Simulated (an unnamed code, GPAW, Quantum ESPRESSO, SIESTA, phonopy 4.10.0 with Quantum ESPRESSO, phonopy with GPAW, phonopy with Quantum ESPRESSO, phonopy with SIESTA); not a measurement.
**BeInH3 (Pm-3m): frozen phonons in the unit cell**

Wanted: relaxed cell and Γ modes of BeInH3 (Pm-3m), from more than one program.

Main program and level: Quantum ESPRESSO 7.5; DFT PBE, scalar-relativistic, plane waves, JTH PAW pseudopotentials (first level).

The structure was built from a prototype and need not be the compound's stable phase.

## Step 1: Set-up

It takes space group Pm-3m (No. 221, cubic). Conventional cell: a = 3.528 Å, b = 3.528 Å, c = 3.528 Å, α = 90.00°, β = 90.00°, γ = 90.00°. Nearest to In lie 12 H at 2.49 Å. Be has 6 H at 1.76 Å nearest. Nearest to H lie 2 Be at 1.76 Å. Farther neighbours are not listed.

## Step 2: A first look

A cheap run with smearing and empty bands tells whether the crystal has a gap, which sets the smearing width and the k meshes later on.

This step: DFT PBE, scalar-relativistic, plane waves, PAW; PAW set soft_1 (unnamed code).

input.yaml reads:

```yaml
crystal:
  lattice:
    - [3.528, 0.0, 0.0]
    - [0.0, 3.528, 0.0]
    - [0.0, 0.0, 3.528]
  atoms:
    - { symbol: In, position: [0.0, 0.0, 0.0] }
    - { symbol: Be, position: [0.5, 0.5, 0.5] }
    - { symbol: H, position: [0.5, 0.5, 0.0] }
    - { symbol: H, position: [0.5, 0.0, 0.5] }
    - { symbol: H, position: [0.0, 0.5, 0.5] }
kpoints:
  mp_grid: { grid: [6, 6, 6] }
hamiltonian:
  xc: pbe
  pseudopotentials: { kind: paw, paw: { folder: soft_1 } }
scf:
  occupations: { method: gaussian, width: 0.1 }
output:
  forces: true
  stress: true
  eigenvalues: true
```

Run with:

```
$ dft run input.yaml --threads 4 --pin off --max-ram 9216MiB --backend cpu --events-out ev --progress --plain --runs-dir out
```

Numbers of over 12 decimals in the logs are rounded to 6 here.

The program printed:

```text
Engine: dft, aarch64-unknown-linux-gnu
Pseudopotentials: kind: paw
Pseudopotential: In, paw, valence charge 13, recommended cutoff 420 eV (normal), soft_1/In.paw
Pseudopotential: Be, paw, valence charge 2, recommended cutoff 420 eV (normal), soft_1/Be.paw
Pseudopotential: H, paw, valence charge 1, recommended cutoff 420 eV (normal), soft_1/H.paw
Functional definition: PBE
  parameter kappa = 0.804
  parameter beta = 0.066725
  exchange = pbe_x(kappa = kappa, mu = beta*pi^2/3)
  correlation = pbe_c(beta = beta)
Crystal: 5 atoms, lattice volume = 43.912 Å³
Basis set: ecut = 420 eV, 847 PW (Γ), exchange–correlation on 48×48×48 points (8 copies of the dense FFT grid, shifted against one another)
Bands: 14, of which v1, the nominal top of the filled ones, is band 9 counted from 1 (8 counted from 0)
Symmetry: 48 space group operations
Space group: Pm-3m (ITA 221), of the structure as read, at distance tolerance 3.5e-5 Å
[...]
--- Forces (eV/Å), atoms counted from 1 ---
  atom   1  In    -0.00000000    -0.00000000     0.00000000
  atom   2  Be    -0.00000000     0.00000000     0.00000000
  atom   3  H      0.00000000    -0.00000000    -0.00000000
  atom   4  H     -0.00000000    -0.00000000    -0.00000000
  atom   5  H      0.00000000     0.00000000    -0.00000000
  max |Σ_I F_I| component: 7.15e-31 eV/Å
--- Stress (GPa, compression-positive) ---
        5.450759      -0.000000       0.000000
       -0.000000       5.450759      -0.000000
        0.000000       0.000000       5.450759
  P = ⅓ Tr σ = 5.4508 GPa (54.508 kbar)
--- Band table (eV; the first three rows and the last of 20) ---
  k-point 0: bands = [... 5 lower, -3.1108, 6.7821, 6.7821, 9.0404, 9.0404, 9.0404, 9.6832, 18.2451, ... 1 higher]
  k-point 1: bands = [... 5 lower, -2.7901, 4.6927, 6.8260, 8.9853, 9.4002, 9.4002, 12.3238, 16.7267, ... 1 higher]
  k-point 2: bands = [... 5 lower, -1.8190, 2.0250, 6.9185, 9.2135, 10.4107, 10.4107, 14.8342, 14.8342, ... 1 higher]
  k-point 19: bands = [... 5 lower, 3.6078, 3.6078, 3.6078, 7.0947, 7.6707, 7.9392, 7.9392, 7.9392, ... 1 higher]
[key lines of the parts left out:]
SCF converged after 7 iterations
Free energy (F): -5736.000744 eV
Fermi energy:    8.375695 eV
```

Run time: 0.4 s. Hardware: 4 threads of Arm Neoverse V2, shared host; peak memory 0.29 GiB.

Numbers from this step:

* pressure: 5.451 GPa
* volume per atom: 8.782 Å³
* gap on the k-mesh: 0 eV

No gap opens on this mesh, so smearing is kept; the start stands at 5.5 GPa.

## Step 3: Relaxing the cell, Quantum ESPRESSO PBE

A level has its own equilibrium cell, which is sought here; levels that aren't relaxed below take the first one's cell. Plane waves with JTH PAW potentials: the basis doesn't move with the atoms and converges with the cutoff.

This step: DFT PBE, scalar-relativistic, plane waves, JTH PAW pseudopotentials (Quantum ESPRESSO 7.5).

relax.py reads:

```python
import os
import numpy as np
from ase.io import read, write
from ase.calculators.espresso import Espresso, EspressoProfile
from ase.constraints import FixSymmetry
from ase.optimize import BFGS
from ase.filters import FrechetCellFilter

def calculator(label):
    return Espresso(profile=EspressoProfile(command='mpirun -n 4 pw.x -nk 4', pseudo_dir=os.path.abspath('pseudo')), directory=label,
                    pseudopotentials={'In': 'In.upf', 'Be': 'Be.upf', 'H': 'H.upf'}, kpts=(10, 10, 10),
                    input_data=dict(ecutwfc=68.0, ecutrho=340.0, occupations='smearing', smearing='fd', degauss=0.00735, conv_thr=1e-10,
                                    mixing_beta=0.7, electron_maxstep=200, tprnfor=True, tstress=True, disk_io='none'))

atoms = read('POSCAR')
atoms.set_constraint(FixSymmetry(atoms, symprec=1e-3))
atoms.calc = calculator('relax')
opt = BFGS(FrechetCellFilter(atoms), trajectory='relax.traj')
if not opt.run(fmax=0.002, steps=80):
    raise RuntimeError('relaxation not converged')
print('cell', atoms.cell.cellpar().round(4), 'volume per atom', round(atoms.get_volume() / len(atoms), 4))
```

POSCAR reads:

```
In Be H 
 1.0000000000000000
     3.5280000000000000    0.0000000000000000    0.0000000000000000
     0.0000000000000000    3.5280000000000000    0.0000000000000000
     0.0000000000000000    0.0000000000000000    3.5280000000000000
 In  Be  H  
   1   1   3
Direct
  0.0000000000000000  0.0000000000000000  0.0000000000000000
  0.5000000000000000  0.5000000000000000  0.5000000000000000
  0.5000000000000000  0.5000000000000000  0.0000000000000000
  0.5000000000000000  0.0000000000000000  0.5000000000000000
  0.0000000000000000  0.5000000000000000  0.5000000000000000
```

Run with:

```
$ python relax.py
```

The program printed:

```text
[clock times left out]
Step          Energy          fmax
BFGS:    0    -6035.974022        0.265867
BFGS:    1    -6035.977065        0.257551
BFGS:    2    -6036.026043        0.018300
BFGS:    3    -6036.026459        0.001578
cell [ 3.6212  3.6212  3.6212 90.     90.     90.    ] volume per atom 9.4973
```

The steps of the relaxation:

| step | energy less that of the first step (eV) | volume (Å³) |
| --- | --- | --- |
| 1 | 0.0000 | 43.91 |
| 2 | -0.0030 | 44.01 |
| 3 | -0.0520 | 47.23 |
| 4 | -0.0524 | 47.49 |

| conventional cell, symmetrised | before | after | change |
| --- | --- | --- | --- |
| a (Å) | 3.528 | 3.621 | +2.6 % |
| b (Å) | 3.528 | 3.621 | +2.6 % |
| c (Å) | 3.528 | 3.621 | +2.6 % |
| volume (Å³/atom) | 8.78 | 9.50 | +8.1 % |

Final coordinates:

```xyz
5
Lattice="3.6212 0.0000 0.0000 0.0000 3.6212 0.0000 0.0000 0.0000 3.6212" Properties=species:S:1:pos:R:3 pbc="T T T"
In    0.0000    0.0000    0.0000
Be    1.8106    1.8106    1.8106
H     1.8106    1.8106    0.0000
H     1.8106    0.0000    1.8106
H     0.0000    1.8106    1.8106
```

Numbers from this step:

```
volume per atom : 9.497 Å³
```

The cutoff is raised for this step, since the stress converges more slowly than the forces and a low one would shrink the cell.

## Step 4: Forces on displaced atoms, Quantum ESPRESSO PBE (own cell)

At the zone centre all cells move alike, so single atoms of the unit cell are moved, by 0.03 Å along the few directions that symmetry leaves unlike.

forces.py reads:

```python
import os
import numpy as np
from ase.io import read, write
from ase.calculators.espresso import Espresso, EspressoProfile
from glob import glob

def calculator(label):
    return Espresso(profile=EspressoProfile(command='mpirun -n 4 pw.x -nk 4', pseudo_dir=os.path.abspath('pseudo')), directory=label,
                    pseudopotentials={'In': 'In.upf', 'Be': 'Be.upf', 'H': 'H.upf'}, kpts=(10, 10, 10),
                    input_data=dict(ecutwfc=50.0, ecutrho=250.0, occupations='smearing', smearing='fd', degauss=0.00735, conv_thr=1e-10,
                                    mixing_beta=0.7, electron_maxstep=200, tprnfor=True, tstress=False, disk_io='none'))

forces = []
for name in sorted(glob('POSCAR-*')):
    atoms = read(name, format='vasp')
    atoms.calc = calculator(name.replace('POSCAR', 'disp'))
    forces.append(atoms.get_forces())
    print(name, 'energy', round(atoms.get_potential_energy(), 6), 'eV  largest force', round(float(abs(forces[-1]).max()), 5), 'eV/A', flush=True)
np.save('forces.npy', np.array(forces))
```

POSCAR reads:

```
In Be H 
 1.0000000000000000
     3.6212382999999981    0.0000000000000000    0.0000000000000000
     0.0000000000000000    3.6212382999999981    0.0000000000000000
     0.0000000000000000    0.0000000000000000    3.6212382999999981
 In  Be  H  
   1   1   3
Direct
  0.0000000000000000  0.0000000000000000  0.0000000000000000
  0.4999999999999999  0.4999999999999999  0.4999999999999999
  0.4999999999999999  0.4999999999999999  0.0000000000000000
  0.4999999999999999  0.0000000000000000  0.4999999999999999
  0.0000000000000000  0.4999999999999999  0.4999999999999999
```

displace.py reads:

```python
import phonopy
from phonopy.interface.calculator import read_crystal_structure, write_supercells_with_displacements

cell, info = read_crystal_structure('POSCAR', interface_mode='vasp')
ph = phonopy.Phonopy(cell, supercell_matrix=[1, 1, 1], primitive_matrix='P')
ph.generate_displacements(distance=0.03)
write_supercells_with_displacements('vasp', ph.supercell, ph.supercells_with_displacements)
ph.save('phonopy_disp.yaml')
print(len(ph.supercells_with_displacements), 'displaced supercells of', len(ph.supercell), 'atoms')
```

Run with:

```
$ python displace.py
$ python forces.py
```

The program printed:

```text
POSCAR-001 energy -6035.962389 eV  largest force 0.03761 eV/A
POSCAR-002 energy -6035.964326 eV  largest force 0.08558 eV/A
POSCAR-003 energy -6035.962591 eV  largest force 0.05657 eV/A
```

The largest force components lie between 0.038 and 0.086 eV/Å. The forces are taken at 50 Ry, well under the cutoff of the relaxation, so they carry a larger basis error.

## Step 5: From forces to phonons, Quantum ESPRESSO PBE (own cell)

Forces over shifts give the constants, symmetry fills in the rest, and the drift of the forces is removed so that the acoustic modes vanish at Γ.

phonons.py reads:

```python
import numpy as np
import phonopy

ph = phonopy.load('phonopy_disp.yaml', produce_fc=False, is_nac=False)
f = np.load('forces.npy')
ph.forces = f - f.mean(axis=1, keepdims=True)
ph.produce_force_constants()
ph.symmetrize_force_constants()
ph.run_qpoints([[0, 0, 0]])
print('THz', np.round(ph.qpoints.frequencies[0], 3))
ph.set_irreps([0, 0, 0], degeneracy_tolerance=0.05)
ph.show_irreps()
```

Run with:

```
$ python phonons.py
```

The program printed:

```text
THz [-20.862 -20.862 -20.862  -0.     -0.      0.      5.236   5.236   5.236
  22.791  22.791  22.791  24.993  24.993  24.993]

-------------------------------
  Irreducible representations
-------------------------------
q-point: [0. 0. 0.]
Point group: m-3m
Point group at q-point: m-3m

Original rotation matrices:

     1         2         3         4         5         6
 --------  --------  --------  --------  --------  --------
  1  0  0  -1  0  0   0 -1  0   0  1  0  -1  0  0   1  0  0
  0  1  0   0 -1  0   1  0  0  -1  0  0   0 -1  0   0  1  0
  0  0  1   0  0 -1   0  0  1   0  0 -1   0  0  1   0  0 -1

     7         8         9        10        11        12
 --------  --------  --------  --------  --------  --------
  0  1  0   0 -1  0   1  0  0  -1  0  0   0 -1  0   0  1  0
 -1  0  0   1  0  0   0 -1  0   0  1  0  -1  0  0   1  0  0
  0  0  1   0  0 -1   0  0 -1   0  0  1   0  0 -1   0  0  1

    13        14        15        16        17        18
 --------  --------  --------  --------  --------  --------
 -1  0  0   1  0  0   0  1  0   0 -1  0   0  0  1   0  0 -1
  0  1  0   0 -1  0   1  0  0  -1  0  0   1  0  0  -1  0  0
  0  0 -1   0  0  1   0  0 -1   0  0  1   0  1  0   0 -1  0

    19        20        21        22        23        24
 --------  --------  --------  --------  --------  --------
  0  0  1   0  0 -1   0  0  1   0  0 -1   0  0  1   0  0 -1
  0 -1  0   0  1  0  -1  0  0   1  0  0   0  1  0   0 -1  0
  1  0  0  -1  0  0   0 -1  0   0  1  0  -1  0  0   1  0  0

    25        26        27        28        29        30
 --------  --------  --------  --------  --------  --------
  0  0 -1   0  0  1   0  0 -1   0  0  1   0  0 -1   0  0  1
  1  0  0  -1  0  0   0 -1  0   0  1  0  -1  0  0   1  0  0
  0 -1  0   0  1  0  -1  0  0   1  0  0   0  1  0   0 -1  0

    31        32        33        34        35        36
 --------  --------  --------  --------  --------  --------
  0  0 -1   0  0  1   0  1  0   0 -1  0   1  0  0  -1  0  0
[...]
37        38        39        40        41        42
 --------  --------  --------  --------  --------  --------
[...]
43        44        45        46        47        48
 --------  --------  --------  --------  --------  --------
[...]
Transformation matrix:

 1.000  0.000  0.000
 0.000  1.000  0.000
 0.000  0.000  1.000

Rotation matrices after transformation matrix:

     E         i        C4        S4       C4^2       sgh
 --------  --------  --------  --------  --------  --------
[...]
C4        S4       C4^2       sgh       C2        sgd
 --------  --------  --------  --------  --------  --------
[...]
C4^2       sgh       C2        sgd       C3        S6
 --------  --------  --------  --------  --------  --------
[...]
C2        sgd       C3        S6        C4        S4
 --------  --------  --------  --------  --------  --------
[...]
C3        S6        C2        sgd       C3        S6
 --------  --------  --------  --------  --------  --------
[...]
C4        S4        C3        S6        C4        S4
 --------  --------  --------  --------  --------  --------
[...]
0  1  0   0 -1  0   0  0  1   0  0 -1   0  0  1   0  0 -1
  1  0  0  -1  0  0   1  0  0  -1  0  0   0 -1  0   0  1  0

    C3        S6        C2        sgd       C3        S6
 --------  --------  --------  --------  --------  --------
  0 -1  0   0  1  0  -1  0  0   1  0  0   0 -1  0   0  1  0
  0  0  1   0  0 -1   0  0  1   0  0 -1   0  0 -1   0  0  1
 -1  0  0   1  0  0   0  1  0   0 -1  0   1  0  0  -1  0  0

    C2        sgd       C3        S6        C4        S4
 --------  --------  --------  --------  --------  --------
 -1  0  0   1  0  0   0  1  0   0 -1  0   1  0  0  -1  0  0
  0  0 -1   0  0  1   0  0 -1   0  0  1   0  0 -1   0  0  1
  0 -1  0   0  1  0  -1  0  0   1  0  0   0  1  0   0 -1  0

Character table:

  1 ( -20.862): T1u
    ( 3,   0.0) ( 3, 180.0) ( 1,   0.0) ( 1, 180.0) ( 1, 180.0) ( 1,   0.0)
    ( 1,   0.0) ( 1, 180.0) ( 1, 180.0) ( 1,   0.0) ( 1, 180.0) ( 1,   0.0)
    ( 1, 180.0) ( 1,   0.0) ( 1, 180.0) ( 1,   0.0) ( 0,   0.0) ( 0,   0.0)
    ( 1, 180.0) ( 1,   0.0) ( 0,   0.0) ( 0,   0.0) ( 1,   0.0) ( 1, 180.0)
    ( 0,   0.0) ( 0,   0.0) ( 1, 180.0) ( 1,   0.0) ( 0,   0.0) ( 0,   0.0)
    ( 1,   0.0) ( 1, 180.0) ( 0,   0.0) ( 0,   0.0) ( 1,   0.0) ( 1, 180.0)
    ( 0,   0.0) ( 0,   0.0) ( 1, 180.0) ( 1,   0.0) ( 0,   0.0) ( 0,   0.0)
    ( 1, 180.0) ( 1,   0.0) ( 0,   0.0) ( 0,   0.0) ( 1,   0.0) ( 1, 180.0)

  4 (  -0.000): T1u
    ( 3,   0.0) ( 3, 180.0) ( 1,   0.0) ( 1, 180.0) ( 1, 180.0) ( 1,   0.0)
    ( 1,   0.0) ( 1, 180.0) ( 1, 180.0) ( 1,   0.0) ( 1, 180.0) ( 1,   0.0)
    ( 1, 180.0) ( 1,   0.0) ( 1, 180.0) ( 1,   0.0) ( 0,   0.0) ( 0,   0.0)
    ( 1, 180.0) ( 1,   0.0) ( 0,   0.0) ( 0,   0.0) ( 1,   0.0) ( 1, 180.0)
    ( 0,   0.0) ( 0,   0.0) ( 1, 180.0) ( 1,   0.0) ( 0,   0.0) ( 0,   0.0)
    ( 1,   0.0) ( 1, 180.0) ( 0,   0.0) ( 0,   0.0) ( 1,   0.0) ( 1, 180.0)
    ( 0,   0.0) ( 0,   0.0) ( 1, 180.0) ( 1,   0.0) ( 0,   0.0) ( 0,   0.0)
    ( 1, 180.0) ( 1,   0.0) ( 0,   0.0) ( 0,   0.0) ( 1,   0.0) ( 1, 180.0)

  7 (   5.236): T1u
[...]
10 (  22.791): T2u
[...]
13 (  24.993): T1u
    ( 3,   0.0) ( 3, 180.0) ( 1,   0.0) ( 1, 180.0) ( 1, 180.0) ( 1,   0.0)
    ( 1,   0.0) ( 1, 180.0) ( 1, 180.0) ( 1,   0.0) ( 1, 180.0) ( 1,   0.0)
    ( 1, 180.0) ( 1,   0.0) ( 1, 180.0) ( 1,   0.0) ( 0,   0.0) ( 0,   0.0)
    ( 1, 180.0) ( 1,   0.0) ( 0,   0.0) ( 0,   0.0) ( 1,   0.0) ( 1, 180.0)
    ( 0,   0.0) ( 0,   0.0) ( 1, 180.0) ( 1,   0.0) ( 0,   0.0) ( 0,   0.0)
    ( 1,   0.0) ( 1, 180.0) ( 0,   0.0) ( 0,   0.0) ( 1,   0.0) ( 1, 180.0)
    ( 0,   0.0) ( 0,   0.0) ( 1, 180.0) ( 1,   0.0) ( 0,   0.0) ( 0,   0.0)
    ( 1, 180.0) ( 1,   0.0) ( 0,   0.0) ( 0,   0.0) ( 1,   0.0) ( 1, 180.0)
```

Numbers from this step:

```
highest optical zone-centre mode (no LO-TO term) : 833.7 cm⁻¹
lowest optical zone-centre mode                  : -695.9 cm⁻¹
```

No LO-TO term; unit eigenvectors of the mass-weighted matrix. The modes at Γ (shares of kinetic energy by element, %) (negative means imaginary):

| mode | frequency (cm⁻¹) | symmetry | In % | Be % | H % |
| --- | --- | --- | --- | --- | --- |
| 1 | -695.9 | T1u | 0 | 23 | 77 |
| 2 | -695.9 | T1u | 0 | 23 | 77 |
| 3 | -695.9 | T1u | 0 | 23 | 77 |
| 4 | 0.0 | T1u | 91 | 7 | 2 |
| 5 | 0.0 | T1u | 91 | 7 | 2 |
| 6 | 0.0 | T1u | 91 | 7 | 2 |
| 7 | 174.6 | T1u | 9 | 67 | 24 |
| 8 | 174.6 | T1u | 9 | 66 | 24 |
| 9 | 174.6 | T1u | 9 | 67 | 24 |
| 10 | 760.2 | T2u | 0 | 0 | 100 |
| 11 | 760.2 | T2u | 0 | 0 | 100 |
| 12 | 760.2 | T2u | 0 | 0 | 100 |
| 13 | 833.7 | T1u | 0 | 3 | 97 |
| 14 | 833.7 | T1u | 0 | 3 | 97 |
| 15 | 833.7 | T1u | 0 | 3 | 97 |

Displacements in mode 2 (-695.9 cm⁻¹), the largest set to 1:
```
In1  0.00  0.00  0.00
Be2  0.00 -0.03 -0.21
H3   0.00  0.06  1.00
H4   0.00  0.15  0.42
H5   0.00  0.06  0.42
```

Displacements in mode 10 (760.2 cm⁻¹), the largest set to 1:
```
In1  0.00  0.00  0.00
Be2  0.00  0.00  0.00
H3   0.00 -0.19  0.00
H4   0.00  0.00 -1.00
H5   0.00  0.19  1.00
```

The lowest optical mode at Γ is imaginary, 696i cm⁻¹.

## Step 6: Relaxing the cell, GPAW PBE

A level has its own equilibrium cell, which is sought here; levels that aren't relaxed below take the first one's cell. Plane waves don't move with the atoms and converge with the cutoff; the PAW setups add fixed atomic parts.

This step: DFT PBE, scalar-relativistic, plane waves, GPAW PAW setups (GPAW 26.7.0).

relax.py reads:

```python
import os
import numpy as np
from ase.io import read, write
from gpaw import GPAW, PW, FermiDirac
from ase.constraints import FixSymmetry
from ase.optimize import BFGS
from ase.filters import FrechetCellFilter

def calculator(label):
    return GPAW(mode=PW(850), xc='PBE', kpts={'size': (10, 10, 10), 'gamma': True}, occupations=FermiDirac(0.1),
                convergence={'forces': 1e-4, 'density': 1e-7}, maxiter=200, txt=label + '.txt')

atoms = read('POSCAR')
atoms.set_constraint(FixSymmetry(atoms, symprec=1e-3))
atoms.calc = calculator('relax')
opt = BFGS(FrechetCellFilter(atoms), trajectory='relax.traj')
if not opt.run(fmax=0.002, steps=80):
    raise RuntimeError('relaxation not converged')
print('cell', atoms.cell.cellpar().round(4), 'volume per atom', round(atoms.get_volume() / len(atoms), 4))
```

POSCAR is that of step 4.

Run with:

```
$ mpirun -n 4 gpaw python relax.py
```

The program printed:

```text
[clock times left out]
Step          Energy          fmax
BFGS:    0      -14.412441        0.000885
cell [ 3.6212  3.6212  3.6212 90.     90.     90.    ] volume per atom 9.4973
cell [ 3.6212  3.6212  3.6212 90.     90.     90.    ] volume per atom 9.4973
cell [ 3.6212  3.6212  3.6212 90.     90.     90.    ] volume per atom 9.4973
cell [ 3.6212  3.6212  3.6212 90.     90.     90.    ] volume per atom 9.4973
```

Little changed from the start: no atom moved by 0.005 Å and no cell edge by 0.1 %.

Its volume is that of the first level within 0.05 %. The cutoff is raised for this step, since the stress converges more slowly than the forces and a low one would shrink the cell.

## Step 7: Forces on displaced atoms, GPAW PBE (own cell)

forces.py reads:

```python
import os
import numpy as np
from ase.io import read, write
from gpaw import GPAW, PW, FermiDirac
from glob import glob
from ase.parallel import parprint, world

def calculator(label):
    return GPAW(mode=PW(650), xc='PBE', kpts={'size': (10, 10, 10), 'gamma': True}, occupations=FermiDirac(0.1),
                convergence={'forces': 1e-4, 'density': 1e-7}, maxiter=200, txt=label + '.txt')

forces = []
for name in sorted(glob('POSCAR-*')):
    atoms = read(name, format='vasp')
    atoms.calc = calculator(name.replace('POSCAR', 'disp'))
    forces.append(atoms.get_forces())
    parprint(name, 'energy', round(atoms.get_potential_energy(), 6), 'eV  largest force', round(float(abs(forces[-1]).max()), 5), 'eV/A', flush=True)
if world.rank == 0:
    np.save('forces.npy', np.array(forces))
```

POSCAR is that of step 6.

displace.py is that of step 4.

Run with:

```
$ python displace.py
$ mpirun -n 4 gpaw python forces.py
```

The program printed:

```text
POSCAR-001 energy -14.395001 eV  largest force 0.03558 eV/A
POSCAR-002 energy -14.396423 eV  largest force 0.083 eV/A
POSCAR-003 energy -14.395183 eV  largest force 0.05898 eV/A
```

Worked out from the results:

```
net force left over, by displaced cell : 2.00e-5, 0, 0 eV/Å
```

The largest force components lie between 0.036 and 0.083 eV/Å. The forces are taken at 650 eV, well under the cutoff of the relaxation, so they carry a larger basis error.

(Part 1 of 2 ends here.)

[Host names and launcher messages were left out of these logs when they were recorded.]

[Logs are printed without paths, hosts, clocks, repeated set-up lines and the standing remarks that a program may print on its own settings, such as how far it seeks lower states.]

[Hosts, paths, dates, database ids (printed as entryN), source tags and the programs' standing remarks are cut or masked in the printed files.]
